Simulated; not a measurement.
**Is AlMoAu in the AlB2 type a stable metal?**

The plan: relax AlMoAu in the AlB2 type, check its phonons, and, if the lattice is stable, compute its Eliashberg function and ρ(T).

Calculated with an electronic-structure code; DFT PBE, scalar-relativistic, plane waves, PAW; PAW set soft_1.

The structure was built from a prototype and need not be the compound's stable phase.

**1. Starting point**

It takes space group P-6m2 (No. 187, hexagonal). The conventional cell has a = 3.783 Å, b = 3.783 Å, c = 3.972 Å, α = 90.00°, β = 90.00°, γ = 120.00°. Nearest to Mo lie 6 Al at 2.95 Å and 6 Au at 2.95 Å. Al has 3 Au at 2.18 Å and 6 Mo at 2.95 Å nearest. Nearest to Au lie 3 Al at 2.18 Å and 6 Mo at 2.95 Å. Farther neighbours are not listed.

**2. Rough relaxation**

Large forces or a large pressure at the start call for a first relaxation with loose thresholds.

Input file input.yaml:

```yaml
crystal:
  lattice:
    - [3.78261, 0.0, 0.0]
    - [-1.89131, 3.27584, 0.0]
    - [0.0, 0.0, 3.97174]
  atoms:
    - { symbol: Mo, position: [0.0, 0.0, 0.0] }
    - { symbol: Al, position: [0.33333333, 0.66666667, 0.5] }
    - { symbol: Au, position: [0.66666667, 0.33333333, 0.5] }
kpoints:
  mp_grid: { grid: [6, 6, 6] }
hamiltonian:
  xc: pbe
  pseudopotentials: { kind: paw, paw: { folder: soft_1 } }
scf:
  occupations: { method: gaussian, width: 0.1 }
output:
  forces: true
  stress: true
  eigenvalues: true
relax:
  adjacent_minimum: "off"
  f_tol: 0.05
  max_steps: 80
  cell: { stress_tol: 0.5 }
```

Run with:

```console
> dft run input.yaml --threads 4 --pin off --max-ram 12288MiB --backend cpu --events-out ev --progress --plain --runs-dir out
```

Numbers of over 12 decimals in the logs are rounded to 6 here.

Log:

```text
The last accepted step is kept in <dir> (removed where the run ends without a failure and the disk answers)
Engine: dft, aarch64-unknown-linux-gnu
Pseudopotentials: kind: paw
Pseudopotential: Mo, paw, valence charge 14, recommended cutoff 420 eV (normal), soft_1/Mo.paw
Pseudopotential: Al, paw, valence charge 3, recommended cutoff 420 eV (normal), soft_1/Al.paw
Pseudopotential: Au, paw, valence charge 19, recommended cutoff 420 eV (normal), soft_1/Au.paw
Functional definition: PBE
  parameter kappa = 0.804
  parameter beta = 0.066725
  exchange = pbe_x(kappa = kappa, mu = beta*pi^2/3)
  correlation = pbe_c(beta = beta)
Crystal: 3 atoms, lattice volume = 49.215 Å³
Basis set: ecut = 420 eV, 961 PW (Γ), exchange–correlation on 54×54×54 points (8 copies of the dense FFT grid, shifted against one another)
Bands: 22, of which v1, the nominal top of the filled ones, is band 18 counted from 1 (17 counted from 0)
Symmetry: 12 space group operations
Space group: P-6m2 (ITA 187), of the structure as read, at distance tolerance 3.7e-5 Å
k-points: 28 of 216 (time reversal used)
Non-local potential: Mo, projectors of the file, l = 0: 3, l = 1: 2, l = 2: 2, l = 3: 1
Non-local potential: Al, projectors of the file, l = 0: 2, l = 1: 2, l = 2: 1
Non-local potential: Au, projectors of the file, l = 0: 3, l = 1: 2, l = 2: 2, l = 3: 1
PAW form: soft (Blöchl's): semilocal exchange-correlation on the pseudo side does not see the compensation charge
PAW one-centre angular grid: Mo, 590 points (default); XC on 64 Gauss nodes
PAW one-centre angular grid: Al, 110 points (default); XC on 64 Gauss nodes
PAW one-centre angular grid: Au, 590 points (default); XC on 64 Gauss nodes
Initial density: superposition of atomic densities (chi_scale 0.1, normalization cell, long waves kept (reshape's long-wave potential 0.00 eV rms))
Initial wavefunctions: pseudopotential atomic-orbital guess
Functional: x = pbe(κ = 0.804, μ = 0.219515), c = pbe(β = 0.066725)
SCF iter   1: F=—  HF=-18645.496648 eV  |F-HF|=—  |Δ(HF+E_count)|=         —  Δρ=1.34e-1  dr2=1.15e1  ethr=3.10e-3  ⟨swp⟩=5.2  Hψ=2548  notcnv=0
preconditioner: auto → Resta (q_TF=auto, 2.590 Å⁻¹)  ε∞=15.0  [insulator: Δε(μ)=0.156 eV  Ē_g=6.332 eV  σ=0.100 eV  W_gap=0.72  n_scr=20 (ndim 8)  ℏωp=23.7 eV  f_vac=0.000  D(μ)=0.37/eV (n_scr^D=0)  ε∞_Penn≈15.0]
SCF iter   2: F=—  HF=-18643.105473 eV  |F-HF|=—  |Δ(HF+E_count)|=    2.39e0  Δρ=5.59e-2  dr2=2.01e0  ethr=3.10e-3  ⟨swp⟩=2.4  Hψ=1410  notcnv=0
preconditioner: auto → Kerker (q_TF=auto, 2.590 Å⁻¹)  [metal: Δε(μ)=0.086 eV  Ē_g=6.601 eV  σ=0.100 eV  W_gap=0.44  n_scr=20 (ndim 8)  ℏωp=23.7 eV  f_vac=0.000  D(μ)=1.01/eV (n_scr^D=8)]
SCF iter   3: F=—  HF=-18642.580533 eV  |F-HF|=—  |Δ(HF+E_count)|=   5.25e-1  Δρ=1.27e-2  dr2=8.68e-2  ethr=3.10e-3  ⟨swp⟩=2.0  Hψ=1109  notcnv=0
SCF iter   4: F=—  HF=-18642.562938 eV  |F-HF|=—  |Δ(HF+E_count)|=   1.76e-2  Δρ=2.52e-3  dr2=2.95e-3  ethr=2.41e-4  ⟨swp⟩=2.1  Hψ=1086  notcnv=0
SCF iter   5: F=—  HF=-18642.562349 eV  |F-HF|=—  |Δ(HF+E_count)|=   5.89e-4  Δρ=6.25e-4  dr2=2.71e-4  ethr=8.20e-6  ⟨swp⟩=2.8  Hψ=1115  notcnv=0
SCF iter   6: F=—  HF=-18642.562297 eV  |F-HF|=—  |Δ(HF+E_count)|=   5.23e-5  Δρ=1.73e-4  dr2=2.51e-5  ethr=7.53e-7  ⟨swp⟩=2.0  Hψ=787  notcnv=0
SCF iter   7: F=—  HF=-18642.562277 eV  |F-HF|=—  |Δ(HF+E_count)|=   1.94e-5  Δρ=4.78e-5  dr2=1.16e-6  ethr=6.96e-8  ⟨swp⟩=2.1  Hψ=865  notcnv=0
SCF iter   8: F=-18642.562277 eV  HF=-18642.562277 eV  |F-HF|=3.06e-8  |Δ(HF+E_count)|=   1.52e-7  Δρ=1.27e-5  dr2=7.46e-8  ethr=2.78e-10  ⟨swp⟩=6.0  Hψ=2763  notcnv=0
SCF 1 converged in 8 iterations: F = -18642.562277 eV  dr2 = 7.46e-8
  greatest PAW one-centre occupation: 1.000 electrons in one spin orbital (limit 2), on the Au atom at site 2 (counted from 0), in its partial waves of l = 0
relax step   1: F+E_penalty+E_count = -18642.56227711 eV  Δ(F+E_penalty+E_count) = +0.000e0 eV  max|allowed force component| = 4.318e-17 eV/Å  Δτ_max = 0.0000 Å  P = +19.521 GPa  Ω = 49.215 Å³  (8 SCF iters, dr2 threshold 1.00e-7 eV, accepted)
Crystal: 3 atoms, lattice volume = 51.831 Å³
Basis set: ecut = 420 eV, 1021 PW (Γ), exchange–correlation on 54×54×54 points (8 copies of the dense FFT grid, shifted against one another)
Initial density: handed on by an earlier stage of this run
Initial wavefunctions: those handed on with the density
iter 1 solved again at ethr=1.50e-4 eV; its pass at ethr=3.10e-3 eV (dr2=5.39e-2 eV) is discarded
SCF iter   1: F=—  HF=-18643.467352 eV  |F-HF|=—  |Δ(HF+E_count)|=         —  Δρ=9.32e-3  dr2=5.46e-2  ethr=1.50e-4  ⟨swp⟩=1.0  Hψ=3709  notcnv=0
preconditioner: auto → Kerker (q_TF=auto, 2.568 Å⁻¹)  [metal: Δε(μ)=0.075 eV  Ē_g=6.475 eV  σ=0.100 eV  W_gap=0.37  n_scr=20 (ndim 8)  ℏωp=23.1 eV  f_vac=0.000  D(μ)=1.59/eV (n_scr^D=8)]
SCF iter   2: F=—  HF=-18643.453955 eV  |F-HF|=—  |Δ(HF+E_count)|=   1.34e-2  Δρ=4.71e-3  dr2=1.20e-2  ethr=1.50e-4  ⟨swp⟩=2.3  Hψ=799  notcnv=0
SCF iter   3: F=—  HF=-18643.451273 eV  |F-HF|=—  |Δ(HF+E_count)|=   2.68e-3  Δρ=1.42e-3  dr2=1.30e-3  ethr=3.32e-5  ⟨swp⟩=2.1  Hψ=827  notcnv=0
SCF iter   4: F=—  HF=-18643.451005 eV  |F-HF|=—  |Δ(HF+E_count)|=   2.68e-4  Δρ=3.76e-4  dr2=1.39e-4  ethr=3.61e-6  ⟨swp⟩=2.0  Hψ=855  notcnv=0
SCF iter   5: F=—  HF=-18643.450959 eV  |F-HF|=—  |Δ(HF+E_count)|=   4.55e-5  Δρ=2.51e-4  dr2=5.99e-5  ethr=3.87e-7  ⟨swp⟩=2.2  Hψ=916  notcnv=0
SCF iter   6: F=—  HF=-18643.450949 eV  |F-HF|=—  |Δ(HF+E_count)|=   1.03e-5  Δρ=5.48e-5  dr2=1.72e-6  ethr=1.66e-7  ⟨swp⟩=2.1  Hψ=717  notcnv=0
SCF iter   7: F=-18643.450949 eV  HF=-18643.450949 eV  |F-HF|=7.90e-8  |Δ(HF+E_count)|=   2.87e-7  Δρ=1.54e-5  dr2=1.38e-7  ethr=8.33e-10  ⟨swp⟩=5.5  Hψ=2521  notcnv=0
SCF 2 converged in 7 iterations: F = -18643.450949 eV  dr2 = 1.38e-7
relax step   2: F+E_penalty+E_count = -18643.45094882 eV  Δ(F+E_penalty+E_count) = -8.887e-1 eV  max|allowed force component| = 6.785e-17 eV/Å  Δτ_max = 0.0000 Å  P = +3.991 GPa  Ω = 51.831 Å³  energy of the carried Pulay correction = -8.077e-4 eV  (7 SCF iters, dr2 threshold 3.00e-7 eV, accepted)
Crystal: 3 atoms, lattice volume = 51.127 Å³
Basis set: ecut = 420 eV, 985 PW (Γ), exchange–correlation on 54×54×54 points (8 copies of the dense FFT grid, shifted against one another)
iter 1 solved again at ethr=5.52e-5 eV; its pass at ethr=3.10e-3 eV (dr2=1.99e-2 eV) is discarded
SCF iter   1: F=—  HF=-18643.807583 eV  |F-HF|=—  |Δ(HF+E_count)|=         —  Δρ=6.13e-3  dr2=2.01e-2  ethr=5.52e-5  ⟨swp⟩=1.1  Hψ=3493  notcnv=0
[...]
relax step   3: F+E_penalty+E_count = -18643.80186670 eV  Δ(F+E_penalty+E_count) = -3.509e-1 eV  max|allowed force component| = 1.172e-16 eV/Å  Δτ_max = 0.0000 Å  P = +2.549 GPa  Ω = 51.127 Å³  energy of the carried Pulay correction = -6.495e-4 eV  (6 SCF iters, dr2 threshold 3.00e-7 eV, accepted)
[... from here on, the SCF cycles and remarks between the steps are left out ...]
relax step   4: F+E_penalty+E_count = -18644.05984828 eV  Δ(F+E_penalty+E_count) = -2.580e-1 eV  max|allowed force component| = 2.467e-17 eV/Å  Δτ_max = 0.0000 Å  P = +1.571 GPa  Ω = 50.386 Å³  energy of the carried Pulay correction = -4.777e-4 eV  (6 SCF iters, dr2 threshold 3.00e-7 eV, accepted)
relax step   5: F+E_penalty+E_count = -18644.27234746 eV  Δ(F+E_penalty+E_count) = -2.125e-1 eV  max|allowed force component| = 5.551e-17 eV/Å  Δτ_max = 0.0000 Å  P = +1.489 GPa  Ω = 49.463 Å³  energy of the carried Pulay correction = -2.480e-4 eV  (6 SCF iters, dr2 threshold 3.00e-7 eV, accepted)
relax step   6: F+E_penalty+E_count = -18644.52168749 eV  Δ(F+E_penalty+E_count) = -2.493e-1 eV  max|allowed force component| = 6.785e-17 eV/Å  Δτ_max = 0.0000 Å  P = +1.873 GPa  Ω = 48.496 Å³  energy of the carried Pulay correction = -4.334e-8 eV  (6 SCF iters, dr2 threshold 3.00e-7 eV, accepted)
relax step   7: F+E_penalty+E_count = -18644.58773010 eV  Δ(F+E_penalty+E_count) = -6.604e-2 eV  max|allowed force component| = 6.939e-17 eV/Å  Δτ_max = 0.0000 Å  P = +3.606 GPa  Ω = 47.590 Å³  energy of the carried Pulay correction = +2.337e-4 eV  (6 SCF iters, dr2 threshold 3.00e-7 eV, accepted)
relax step   8: F+E_penalty+E_count = -18644.60482533 eV  Δ(F+E_penalty+E_count) = -1.710e-2 eV  max|allowed force component| = 4.944e-17 eV/Å  Δτ_max = 0.0000 Å  P = -1.108 GPa  Ω = 48.893 Å³  energy of the carried Pulay correction = -1.507e-4 eV  (6 SCF iters, dr2 threshold 3.00e-7 eV, accepted)
relax step   9: F+E_penalty+E_count = -18644.60634470 eV  Δ(F+E_penalty+E_count) = -1.519e-3 eV  max|allowed force component| = 3.759e-17 eV/Å  Δτ_max = 0.0000 Å  P = +0.038 GPa  Ω = 48.567 Å³  energy of the carried Pulay correction = -5.399e-5 eV  (6 SCF iters, dr2 threshold 3.00e-7 eV, accepted)
relax step  10: F+E_penalty+E_count = -18644.62602779 eV  Δ(F+E_penalty+E_count) = -1.968e-2 eV  max|allowed force component| = 2.776e-17 eV/Å  Δτ_max = 0.0000 Å  P = +0.732 GPa  Ω = 48.567 Å³  stress off target by 1.16e0 GPa  SCF on the basis re-selected at this cell (its energy is not comparable with the rows above)  (6 SCF iters)
relax step  11: F+E_penalty+E_count = -18644.62724894 eV  Δ(F+E_penalty+E_count) = -1.221e-3 eV  max|allowed force component| = 2.621e-17 eV/Å  Δτ_max = 0.0000 Å  P = +0.078 GPa  Ω = 48.738 Å³  energy of the carried Pulay correction = -4.790e-5 eV  (6 SCF iters, dr2 threshold 3.00e-7 eV, accepted)
iter 1 solved again at ethr=1.63e-8 eV; its pass at ethr=3.10e-3 eV (dr2=5.86e-6 eV) is discarded
SCF iter   1: F=—  HF=-18644.627280 eV  |F-HF|=—  |Δ(HF+E_count)|=         —  Δρ=1.90e-5  dr2=1.20e-8  ethr=1.63e-8  ⟨swp⟩=3.5  Hψ=4244  notcnv=0
preconditioner: auto → none  [metal: Δε(μ)=0.017 eV  Ē_g=6.418 eV  σ=0.100 eV  W_gap=0.10  n_scr=8 (ndim 8)  ℏωp=23.8 eV  f_vac=0.000  D(μ)=5.02/eV (n_scr^D=56)]
SCF iter   2: F=—  HF=-18644.627293 eV  |F-HF|=—  |Δ(HF+E_count)|=   1.25e-5  Δρ=9.38e-6  dr2=3.00e-9  ethr=3.33e-11  ⟨swp⟩=2.3  Hψ=1113  notcnv=0
iter 3 did not close the SCF: its close was put off for the readings that it lacked (scf_convergence_deferred on its scf_iter line)
SCF iter   3: F=-18644.627293 eV  HF=-18644.627293 eV  |F-HF|=1.38e-8  |Δ(HF+E_count)|=   6.79e-8  Δρ=3.79e-6  dr2=3.61e-10  ethr=8.32e-12  ⟨swp⟩=2.1  Hψ=707  notcnv=0
iter 4 did not close the SCF: its close was put off for the readings that it lacked (scf_convergence_deferred on its scf_iter line)
SCF iter   4: F=-18644.627293 eV  HF=-18644.627293 eV  |F-HF|=2.55e-11  |Δ(HF+E_count)|=   1.38e-8  Δρ=2.43e-7  dr2=1.31e-11  ethr=1.00e-12  ⟨swp⟩=2.2  Hψ=959  notcnv=0
iter 5 did not close the SCF: its close was put off for the readings that it lacked (scf_convergence_deferred on its scf_iter line)
SCF iter   5: F=-18644.627293 eV  HF=-18644.627293 eV  |F-HF|=3.64e-12  |Δ(HF+E_count)|=  2.55e-11  Δρ=8.77e-8  dr2=1.23e-12  ethr=1.00e-12  ⟨swp⟩=1.0  Hψ=616  notcnv=0
iter 6 did not close the SCF: its close was put off for the readings that it lacked (scf_convergence_deferred on its scf_iter line)
SCF iter   6: F=-18644.627293 eV  HF=-18644.627293 eV  |F-HF|=0.00e0  |Δ(HF+E_count)|=  7.28e-12  Δρ=1.42e-8  dr2=7.74e-14  ethr=1.00e-12  ⟨swp⟩=1.0  Hψ=616  notcnv=0
SCF iter   7: F=-18644.627293 eV  HF=-18644.627293 eV  |F-HF|=3.64e-12  |Δ(HF+E_count)|=  3.64e-12  Δρ=3.53e-9  dr2=4.22e-15  ethr=1.00e-12  ⟨swp⟩=1.0  Hψ=1344  notcnv=0
SCF 12 converged in 7 iterations: F = -18644.627293 eV  dr2 = 4.22e-15
relax step  12: F+E_penalty+E_count = -18644.62729300 eV  Δ(F+E_penalty+E_count) = -4.406e-5 eV  max|allowed force component| = 1.850e-17 eV/Å  Δτ_max = 0.0000 Å  P = +0.078 GPa  Ω = 48.738 Å³  stress off target by 1.63e-1 GPa  SCF on the basis re-selected at this cell (its energy is not comparable with the rows above)  (7 SCF iters)
basis re-selected at this cell: Δ(F+E_penalty+E_count) = -4.406e-5 eV, ΔP = +0.000 GPa vs the last step (what re-selecting the basis moved, of the pressure what is left beyond the Pulay correction that the steps carried, after the strain that the cell walked since its last selection, with what the two solves' SCF thresholds leave and, on support functions, any second-order correction that the steps lacked; it is no m [...]
SCF converged after 7 iterations
Free energy (F): -18644.627293 eV
Harris-Foulkes:  -18644.627293 eV  (|F-HF|=3.64e-12)
Internal energy: -18644.602202 eV  (E = F + TS)
E sigma→0 (E₀):  -18644.614748 eV
Entropy (-TS):   -0.025091 eV (-8.364 meV/atom)
Fermi energy:    16.639314 eV
--- Per-component energies (eV) ---
  E_band       = -375.908723
  E_kinetic    = 1019.881282
  E_local      = -3391.884926  (includes V_loc(G=0)·N_el)
  E_nonlocal   = 255.034768
  E_hartree    = 1404.100451
  E_xc         = -429.370837
  E_vxc        = -510.627517  (∫ρ·V_xc dr)
  E_paw        = -13411.236129  (= ΣΔE_a)
  E_vpaw       = -556.514954  (= ΣTr[D̂ρ^β])
  E_aug_tail   = 0.001720  (compensation charges beyond the density's cutoff)
  E_ewald      = -4091.128531
  E_smearing   = -0.025091  (= −TS)
  E_closure    = -0.000000  (closes the sum)
  Σ components = -18644.627293   (vs F -18644.627293, Δ=0.00e0)
--- Forces (eV/Å), atoms counted from 1 ---
  atom   1  Mo     0.00000000     0.00000000     0.00000000
  atom   2  Al     0.00000000     0.00000000     0.00000000
  atom   3  Au     0.00000000     0.00000000     0.00000000
  max |Σ_I F_I| component: 5.55e-17 eV/Å
--- Stress (GPa, compression-positive) ---
        0.163349       0.000000       0.000000
        0.000000       0.163349       0.000000
        0.000000       0.000000      -0.092563
  P = ⅓ Tr σ = 0.0780 GPa (0.780 kbar)
--- Band table (eV; the first three rows and the last of 28) ---
  k-point 0: bands = [... 14 lower, 14.1783, 14.1783, 14.2498, 17.9392, 17.9392, 18.3619, 20.3588, 20.3588]
  k-point 1: bands = [... 14 lower, 14.8701, 14.8701, 14.9768, 17.0851, 17.0851, 18.5632, 21.5834, 21.5834]
  k-point 2: bands = [... 14 lower, 15.6793, 15.6793, 15.7360, 16.5475, 16.5475, 19.1556, 20.3896, 21.4896]
  k-point 27: bands = [... 14 lower, 14.4266, 14.9336, 15.2753, 16.2303, 18.0741, 18.0786, 19.2414, 19.5463]
--- Relaxed structure (10 steps of the walk, 10 accepted, 2 SCFs on fresh bases) ---
  F+E_penalty+E_count = -18644.62729300 eV   max|allowed force component| = 1.850e-17 eV/Å   (the final SCF, on the basis selected at the relaxed cell)
  cell:  # Å, volume = 48.7380 Å³
    - [4.410104, 3.365629875813392e-6, 0.0]
    - [-2.205055, 3.819260, 0.0]
    - [0.0, 0.0, 2.893610]
  atoms:
    - { symbol: Mo, position: [0, 0, 0.0] }
    - { symbol: Al, position: [0.333333, 0.666667, 0.500000] }
    - { symbol: Au, position: [0.666667, 0.333333, 0.500000] }
```

Wall time 12 s (4 threads of Arm Neoverse V1, shared host); peak memory 0.38 GiB; 42 s of CPU time.

Relaxation path:

```tsv
step	energy less that of the first step (eV)	largest force component (eV/Å)	pressure (GPa)	volume (Å³)
1	0.0000	0.0000	19.52	49.21
2	-0.8887	0.0000	3.99	51.83
3	-1.2396	0.0000	2.55	51.13
4	-1.4976	0.0000	1.57	50.39
5	-1.7101	0.0000	1.49	49.46
6	-1.9594	0.0000	1.87	48.50
7	-2.0255	0.0000	3.61	47.59
8	-2.0425	0.0000	-1.11	48.89
9	-2.0441	0.0000	0.04	48.57
10*	-2.0638	0.0000	0.73	48.57
11	-2.0650	0.0000	0.08	48.74
12*	-2.0650	0.0000	0.08	48.74
```

Relaxation steps marked * repeat the geometry before them on a plane-wave basis chosen anew for their cell, so energy and pressure can jump there.

The run keeps the 12 symmetry operations that it works with, so distortions that break them were not tested.

```tsv
cell as run	before	after	change
a (Å)	3.783	4.410	+16.6 %
b (Å)	3.783	4.410	+16.6 %
c (Å)	3.972	2.894	-27.1 %
volume (Å³/atom)	16.40	16.25	-1.0 %
```

The relaxed structure:

```xyz
3
Lattice="4.4101 0.0000 0.0000 -2.2051 3.8193 0.0000 0.0000 0.0000 2.8936" Properties=species:S:1:pos:R:3 pbc="T T T"
Mo    0.0000    0.0000    0.0000
Al    0.0000    2.5462    1.4468
Au    2.2051    1.2731    1.4468
```

Numbers from this step:

```yaml
pressure: 0.07804 GPa
volume_per_atom: 16.25 Å³/atom
metallic_on_mesh: yes
gap_on_the_k_mesh: 0 eV
```

The largest force is now zero by symmetry and the largest stress component 0.16 GPa.

**3. Relaxing cell and atoms**

The structure is brought to rest under this functional.

input.yaml, the sections that differ from step 2:

```yaml
crystal:
  lattice:
    - [4.4101035339, 3.3656e-06, 0.0]
    - [-2.2050546817, 3.8192600109, 0.0]
    - [0.0, 0.0, 2.8936095333]
  atoms:
    - { symbol: Mo, position: [0.0, 0.0, 0.0] }
    - { symbol: Al, position: [0.3333333333, 0.6666666667, 0.5] }
    - { symbol: Au, position: [0.6666666667, 0.3333333333, 0.5] }
kpoints:
  mp_grid: { grid: [9, 9, 10] }
relax:
  adjacent_minimum: "off"
  f_tol: 0.005
  max_steps: 80
  cell: { stress_tol: 0.05 }
# hamiltonian, scf, output: as in step 2
```

Log:

```text
[the first part of the log is left out]
  E_vxc        = -510.623324  (∫ρ·V_xc dr)
  E_paw        = -13411.234915  (= ΣΔE_a)
  E_vpaw       = -556.516056  (= ΣTr[D̂ρ^β])
  E_aug_tail   = 0.001719  (compensation charges beyond the density's cutoff)
  E_ewald      = -4090.458062
  E_smearing   = -0.015972  (= −TS)
  E_closure    = 0.000000  (closes the sum)
  Σ components = -18644.637170   (vs F -18644.637170, Δ=0.00e0)
[...]
--- Stress (GPa, compression-positive) ---
        0.009609       0.000000      -0.000000
        0.000000       0.009609       0.000000
       -0.000000       0.000000      -0.002327
  P = ⅓ Tr σ = 0.0056 GPa (0.056 kbar)
--- Band table (eV; the first three rows and the last of 72) ---
[...]
--- Relaxed structure (4 steps of the walk, 4 accepted, 1 SCFs on fresh bases) ---
[...]
cell:  # Å, volume = 48.7379 Å³
    - [4.413809, 3.3684593736497797e-6, 0]
    - [-2.206907, 3.822469, 0]
    - [0, 0, 2.888743]
  atoms:
    - { symbol: Mo, position: [0, 0, 0] }
    - { symbol: Al, position: [0.333333, 0.666667, 0.5] }
    - { symbol: Au, position: [0.666667, 0.333333, 0.5] }
```

The job ended after 12 s (4 threads; peak memory 0.45 GiB; 46 s of CPU time).

The steps of the relaxation:

```tsv
step	energy less that of the first step (eV)	largest force component (eV/Å)	pressure (GPa)	volume (Å³)
1	0.0000	0.0000	0.02	48.74
2	-0.0001	0.0000	0.18	48.69
3	-0.0001	0.0000	-0.10	48.77
4	-0.0001	0.0000	0.01	48.74
5	-0.0001	0.0000	0.01	48.74
```

The log counts 1 steps on a newly chosen plane-wave basis, not all of them marked here; energy and pressure can jump at such steps.

```tsv
conventional cell, symmetrised	before	after	change
a (Å)	4.410	4.414	+0.1 %
b (Å)	4.410	4.414	+0.1 %
c (Å)	2.894	2.889	-0.2 %
volume (Å³/atom)	16.25	16.25	-0.0 %
```

The relaxed structure:

```xyz
3
Lattice="4.4138 0.0000 0.0000 -2.2069 3.8225 0.0000 0.0000 0.0000 2.8887" Properties=species:S:1:pos:R:3 pbc="T T T"
Mo    0.0000    0.0000    0.0000
Al    0.0000    2.5483    1.4444
Au    2.2069    1.2742    1.4444
```

This step gave:

- pressure: 0.005631 GPa

The largest force is now zero by symmetry and the largest stress component 0.0096 GPa.

(Continued in part 2 of 3.)

[Logs are printed without paths, hosts, clocks, repeated set-up lines and the standing remarks that a program may print on its own settings, such as how far it seeks lower states.]

[Hosts, paths, dates, database ids (printed as entryN), source tags and the programs' standing remarks are cut or masked in the printed files.]
